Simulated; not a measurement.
# ZrSe2 (1T monolayer): band gap by G0W0 on HSE06

Aim: the quasiparticle gap of ZrSe2 (1T monolayer), starting from HSE06.

Calculated with the unnamed code; HSE06, then G0W0 on it, plane waves, PAW.

## (1) Starting point

The cell holds 3 atoms: 1 Zr and 2 Se. Its edges and angles: a = 3.764 Å, b = 3.764 Å, c = 29.600 Å, α = 90.0°, β = 90.0°, γ = 120.0°. Vacuum lies along c.

The structure was relaxed with PBE-D3(BJ). The runs that relaxed it are not among those shown. The Coulomb interaction is cut off across the vacuum.

The logs state that the PAW files were generated under PBE.

## (2) HSE06 levels on the mesh and at listed points

HSE06 mixes in a quarter of exact exchange at short range.

This step: DFT, HSE06, plane waves, PAW; PAW set soft_1.

input.yaml reads:

```yaml
crystal:
  lattice:
    - [3.7636577086, 0.0, 0.0]
    - [-1.8818288543, 3.2594231868, 0.0]
    - [0.0, 0.0, 29.6]
  atoms:
    - { symbol: Zr, position: [0.0, 0.0, 0.5] }
    - { symbol: Se, position: [0.3333333333, 0.6666666667, 0.5536515702] }
    - { symbol: Se, position: [0.6666666667, 0.3333333333, 0.4463484298] }
  periodic: [true, true, false]
kpoints:
  mp_grid: { grid: [6, 6, 1] }
  band_path:
    path: [[0.0, 0.0, 0.0], [0.5, 0.0, 0.0], [0.3333333333, 0.3333333333, 0.0]]
    npoints: 1
hamiltonian:
  xc: hse06
  pseudopotentials: { kind: paw, paw: { folder: soft_1 } }
scf:
  occupations: { method: fixed }
  n_extra_bands: 5
output:
  eigenvalues: true
```

Command:

```console
> dft run input.yaml --threads 8 --pin off --max-ram 17510MiB --backend cpu --events-out ev --progress --plain --runs-dir out
```

Numbers of over 12 decimals in the logs are rounded to 6 here.

The log of the run:

```text
scf.n_extra_bands = 5 over 22 filled bands (N_el = 44.0): the run solves 27 bands
Engine: dft, aarch64-unknown-linux-gnu
Pseudopotentials: kind: paw
Pseudopotential: Zr, paw, valence charge 12, recommended cutoff 420 eV (normal), soft_1/Zr.paw
Pseudopotential: Se, paw, valence charge 16, recommended cutoff 420 eV (normal), soft_1/Se.paw
Functional definition: HSE06
  parameter a = 0.25
  parameter omega = 0.11/bohr
  exchange = pbe_x - a*pbe_x_sr(omega) + a*exact_x_sr(omega)
  correlation = pbe_c
davidson cushion auto → on  (no smearing: the cushion is to keep the highest requested band from converging to the state above it; pin scf.eigensolver.cushion to override)
Crystal: 3 atoms, lattice volume = 363.114 Å³
Basis set: ecut = 420 eV, 7131 PW (Γ)
Bands: 27, of which v1, the nominal top of the filled ones, is band 22 counted from 1 (21 counted from 0)
Symmetry: 12 space group operations
Space group: P-3m1 (ITA 164), of the structure as read, at distance tolerance 7.1e-5 Å
k-points: 7 of 36
Non-local potential: Zr, projectors of the file, l = 0: 3, l = 1: 2, l = 2: 2, l = 3: 1
Non-local potential: Se, projectors of the file, l = 0: 2, l = 1: 2, l = 2: 3, l = 3: 1
PAW form: soft (Blöchl's): semilocal exchange-correlation on the pseudo side does not see the compensation charge
PAW frozen core: Zr, regenerated for the run's functional, and the local potential with it (the file was generated under x = pbe(κ = 0.804, μ = 0.219515), c = pbe(β = 0.066725))
PAW frozen core: Se, regenerated for the run's functional, and the local potential with it (the file was generated under x = pbe(κ = 0.804, μ = 0.219515), c = pbe(β = 0.066725))
PAW one-centre angular grid: Zr, 590 points (default); XC on 64 Gauss nodes
PAW one-centre angular grid: Se, 590 points (default); XC on 64 Gauss nodes
Initial density: superposition of atomic densities (neutral atoms: chi_scale 0, normalization atom)
Initial wavefunctions: pseudopotential atomic-orbital guess
Functional: x = pbe(κ = 0.804, μ = 0.219515), c = pbe(β = 0.066725), warm-up for x = pbe(κ = 0.804, μ = 0.219515) + 0.25 (exact − pbe) at short range (hse, ω = 0.207870 Å⁻¹), c = pbe(β = 0.066725); HSE06 as pw.x's `hse` composes it (authors' and Libxc's form: `xc: wpbeh`)
iter 1 solved again at ethr=4.02e-3 eV; its pass at ethr=1.00e-1 eV (dr2=1.77e0 eV) is discarded
SCF iter   1: F=—  HF=-15126.557664 eV  |F-HF|=—  |Δ(HF+E_count)|=         —  Δρ=1.76e-2  dr2=1.75e0  ethr=4.02e-3  ⟨swp⟩=4.3  Hψ=1023  notcnv=0
preconditioner: auto → none  [insulator: Δε(μ)=1.008 eV  Ē_g=8.382 eV  n_scr=18 (ndim 8)  ℏωp=7.8 eV  f_vac=0.761]
SCF iter   2: F=—  HF=-15126.175231 eV  |F-HF|=—  |Δ(HF+E_count)|=   3.82e-1  Δρ=9.24e-3  dr2=6.46e-1  ethr=3.98e-3  ⟨swp⟩=3.0  Hψ=507  notcnv=0
SCF iter   3: F=—  HF=-15126.156667 eV  |F-HF|=—  |Δ(HF+E_count)|=   1.86e-2  Δρ=6.52e-3  dr2=4.80e-1  ethr=1.47e-3  ⟨swp⟩=4.7  Hψ=496  notcnv=0
SCF iter   4: F=—  HF=-15126.088027 eV  |F-HF|=—  |Δ(HF+E_count)|=   6.86e-2  Δρ=3.32e-3  dr2=7.78e-2  ethr=1.09e-3  ⟨swp⟩=2.0  Hψ=420  notcnv=0
iter 5 solved again at ethr=3.42e-6 eV; its pass at ethr=1.77e-4 eV (dr2=1.50e-3 eV) is discarded
SCF iter   5: F=—  HF=-15126.081220 eV  |F-HF|=—  |Δ(HF+E_count)|=   6.81e-3  Δρ=7.70e-4  dr2=1.48e-3  ethr=3.42e-6  ⟨swp⟩=4.1  Hψ=980  notcnv=0  defer=1
SCF iter   6: F=—  HF=-15126.081331 eV  |F-HF|=—  |Δ(HF+E_count)|=   1.11e-4  Δρ=1.51e-4  dr2=7.17e-5  ethr=3.36e-6  ⟨swp⟩=3.1  Hψ=460  notcnv=0
SCF iter   7: F=-15126.081346 eV  HF=-15126.081349 eV  |F-HF|=3.44e-6  |Δ(HF+E_count)|=   1.84e-5  Δρ=3.58e-5  dr2=5.56e-6  ethr=1.63e-7  ⟨swp⟩=4.0  Hψ=558  notcnv=0
SCF 1 stopped early in 7 iterations: F = -15126.081346 eV  dr2 = 5.56e-6
  greatest PAW one-centre occupation: 1.000 electrons in one spin orbital (limit 2), on the Se atom at site 2 (counted from 0), in its partial waves of l = 2
Initial density: handed on by an earlier stage of this run
Initial wavefunctions: those handed on with the density
Functional: x = pbe(κ = 0.804, μ = 0.219515) + 0.25 (exact − pbe) at short range (hse, ω = 0.207870 Å⁻¹), c = pbe(β = 0.066725); HSE06 as pw.x's `hse` composes it (authors' and Libxc's form: `xc: wpbeh`)
Exchange kernel: α = 0.2500, screened, ω = 0.2079 Å⁻¹, Wigner–Seitz truncation, v(0) = 1046.5738 eV·Å³, q-mesh 6×6×1, nearest image of the exchange supercell L = 22.58 Å, pair-density grid 18×18×125, without the augmentation charges, whose exchange is taken in its separable form by FFT convolution over the k-point mesh (sized by the pseudopotential files, 24×24×200 at the most), smooth part of the exact exchange by density-matrix convolution
Frozen-core exchange: fock
SCF iter   1: F=—  HF=-15131.742626 eV  |F-HF|=—  |Δ(HF+E_count)|=         —  Δρ=4.33e-3  dr2=2.37e-1  ethr=1.26e-7  ⟨swp⟩=11.6  Hψ=1137  notcnv=0
preconditioner: auto → none  [insulator: Δε(μ)=1.262 eV  Ē_g=9.393 eV  n_scr=18 (ndim 8)  ℏωp=7.8 eV  f_vac=0.769]
SCF iter   2: F=—  HF=-15131.683048 eV  |F-HF|=—  |Δ(HF+E_count)|=   5.96e-2  Δρ=9.68e-4  dr2=1.05e-2  ethr=1.26e-7  ⟨swp⟩=8.1  Hψ=928  notcnv=0  defer=1
SCF iter   3: F=—  HF=-15131.694438 eV  |F-HF|=—  |Δ(HF+E_count)|=   1.14e-2  Δρ=3.92e-4  dr2=1.03e-3  ethr=1.26e-7  ⟨swp⟩=5.7  Hψ=872  notcnv=0  defer=2
SCF iter   4: F=—  HF=-15131.694233 eV  |F-HF|=—  |Δ(HF+E_count)|=   2.06e-4  Δρ=8.59e-5  dr2=1.22e-4  ethr=1.26e-7  ⟨swp⟩=4.1  Hψ=662  notcnv=0
SCF iter   5: F=—  HF=-15131.694707 eV  |F-HF|=—  |Δ(HF+E_count)|=   4.74e-4  Δρ=1.28e-4  dr2=2.33e-4  ethr=1.03e-7  ⟨swp⟩=4.7  Hψ=612  notcnv=0
SCF iter   6: F=—  HF=-15131.694662 eV  |F-HF|=—  |Δ(HF+E_count)|=   4.50e-5  Δρ=3.29e-5  dr2=2.08e-5  ethr=1.03e-7  ⟨swp⟩=3.4  Hψ=497  notcnv=0
SCF iter   7: F=-15131.694658 eV  HF=-15131.694659 eV  |F-HF|=1.75e-7  |Δ(HF+E_count)|=   3.44e-6  Δρ=4.62e-6  dr2=4.35e-6  ethr=3.79e-8  ⟨swp⟩=3.7  Hψ=475  notcnv=0
SCF 2 stopped early in 7 iterations: F = -15131.694658 eV  dr2 = 4.35e-6
hybrid outer 1: dexx = +1.596e-2 eV, tail = 1.23e-4 eV
Exchange kernel: α = 0.2500, screened, ω = 0.2079 Å⁻¹, Wigner–Seitz truncation, v(0) = 1046.5738 eV·Å³, q-mesh 6×6×1, nearest image of the exchange supercell L = 22.58 Å, pair-density grid 18×18×125, without the augmentation charges, whose exchange is taken in its separable form by FFT convolution over the k-point mesh (sized by the pseudopotential files, 24×24×200 at the most), smooth part of the exact exchange by density-matrix convolution
Frozen-core exchange: fock
SCF iter   1: F=—  HF=-15131.694959 eV  |F-HF|=—  |Δ(HF+E_count)|=         —  Δρ=2.33e-5  dr2=1.17e-6  ethr=1.40e-6  ⟨swp⟩=2.4  Hψ=423  notcnv=0
preconditioner: auto → none  [insulator: Δε(μ)=1.063 eV  Ē_g=9.172 eV  n_scr=18 (ndim 8)  ℏωp=7.8 eV  f_vac=0.769]
SCF iter   2: F=—  HF=-15131.694961 eV  |F-HF|=—  |Δ(HF+E_count)|=   2.46e-6  Δρ=1.33e-5  dr2=4.10e-7  ethr=2.43e-9  ⟨swp⟩=4.9  Hψ=765  notcnv=0
SCF iter   3: F=—  HF=-15131.694961 eV  |F-HF|=—  |Δ(HF+E_count)|=   1.08e-7  Δρ=5.91e-6  dr2=1.49e-7  ethr=6.95e-10  ⟨swp⟩=3.0  Hψ=545  notcnv=0
SCF iter   4: F=-15131.694962 eV  HF=-15131.694962 eV  |F-HF|=9.69e-9  |Δ(HF+E_count)|=   7.74e-7  Δρ=2.34e-6  dr2=1.31e-8  ethr=8.51e-11  ⟨swp⟩=5.3  Hψ=741  notcnv=0  defer=1
SCF 3 converged in 4 iterations: F = -15131.694962 eV  dr2 = 1.31e-8
hybrid outer 2: dexx = +1.062e-6 eV, tail = 7.07e-8 eV, Δε = 2.16e-3 eV (about 1.04e-4 eV left of the loop's levels)
the search or the solves at the SCF's close seem to have found levels that the self-consistency loop had missed (the run counts 2). By its estimate they hold under 1e-12 electrons; where the run keeps them, the occupations were computed again with them
NSCF: frozen V_eff on 3 k-points
hybrid SCF converged: 2 outer / 11 inner (+7 warm-up), last move |dexx| = 1.06e-6 eV, tail = 7.07e-8 eV
Stability not checked: this state was not tested for a lower state beside it, because the functional holds exact exchange (a hybrid, or Hartree-Fock), whose exchange loop this test does not read (fock_operator; see scf.lower_state_search)
Free energy (F): -15131.694962 eV
Frozen-core exchange: fock
Harris-Foulkes:  -15131.694962 eV  (|F-HF|=9.69e-9)
Internal energy: -15131.694962 eV  (E = F + TS)
E sigma→0 (E₀):  -15131.694962 eV
Fermi energy:    -6.088108 eV
--- Per-component energies (eV) ---
  E_band       = -1648.941177
  E_kinetic    = 534.918424
  E_local      = -88066.435468  (includes V_loc(G=0)·N_el)
  E_nonlocal   = -640.206120
  E_hartree    = 43736.638645
  E_xc         = -262.662330
  E_vxc        = -291.664268  (∫ρ·V_xc dr)
  E_exx        = -168.026814  (= α·E_x^exact, valence–valence)
  E_paw        = -7119.311376  (= ΣΔE_a)
  E_vpaw       = -322.779741  (= ΣTr[D̂ρ^β])
  E_aug_tail   = -0.000787  (compensation charges beyond the density's cutoff)
  E_ewald      = 36855.926911
  E_core_change = -2.536046  (= ΣΔE_core)
  E_smearing   = -0.000000  (= −TS)
  E_closure    = 0.000000  (closes the sum)
  Σ components = -15131.694962   (vs F -15131.694962, Δ=-3.64e-12)
--- Band table (eV; the first three rows and the last of 7) ---
  k-point 0: bands = [... 18 lower, -8.9050, -7.3972, -6.0881, -6.0881, -4.2327, -4.2327, -3.6000, -0.7970, ... 1 higher]
  k-point 1: bands = [... 18 lower, -8.7888, -7.8349, -6.9449, -6.7849, -4.3083, -3.4261, -3.0841, -1.7042, ... 1 higher]
  k-point 2: bands = [... 18 lower, -9.1367, -8.7583, -7.4417, -7.2890, -4.8122, -2.7206, -2.4429, -0.9725, ... 1 higher]
  k-point 6: bands = [... 18 lower, -9.9730, -8.5187, -8.5187, -8.4013, -3.3368, -2.7660, -2.7660, -0.8156, ... 1 higher]
  the weakly bound empty levels are not read free of the cell's end (exact_exchange)
```

Run time: 40 s. Hardware: 8 threads of Arm Neoverse V1, shared host; peak memory 5.2 GiB; 4.7 min of CPU time.

In the SCF lines HF is the Harris–Foulkes energy and dr2 the Hartree energy of the density residual, in eV; the loop may stop once dr2 is under the threshold and the program's other checks hold. Hψ counts applications of the Hamiltonian.

This step gave:

* gap: 1.063 eV
* valence top at: Γ
* conduction bottom at: M
* least direct gap: 1.855 eV
* cell height: 29.60 Å
* thickness between outer atoms: 3.176 Å
* ionisation potential (top face): 6.088 eV
* electron affinity (top face): 5.025 eV
* exact-exchange fraction: 0.25

Over mesh and listed points the gap is 1.063 eV, from k = Γ to k = (0.500, 0.000, 0.000). The least direct gap found is 1.855 eV, at k = Γ.

(Part 1 of 2 ends here.)

[Paths, hosts, dates, memory and timing lines, banners, echoed tables and standing remarks are left out of the program output.]

[Logs are printed without paths, hosts, clocks, repeated set-up lines and the standing remarks that a program may print on its own settings, such as how far it seeks lower states.]

[Runs of the session that timed out or met a known fault of the program may be left out.]

[Cells called generated may have been cut or substituted from an entry of the Crystallography Open Database or the Materials Project.]

[Hosts, paths, dates, database ids (printed as entryN), source tags and the programs' standing remarks are cut or masked in the printed files.]
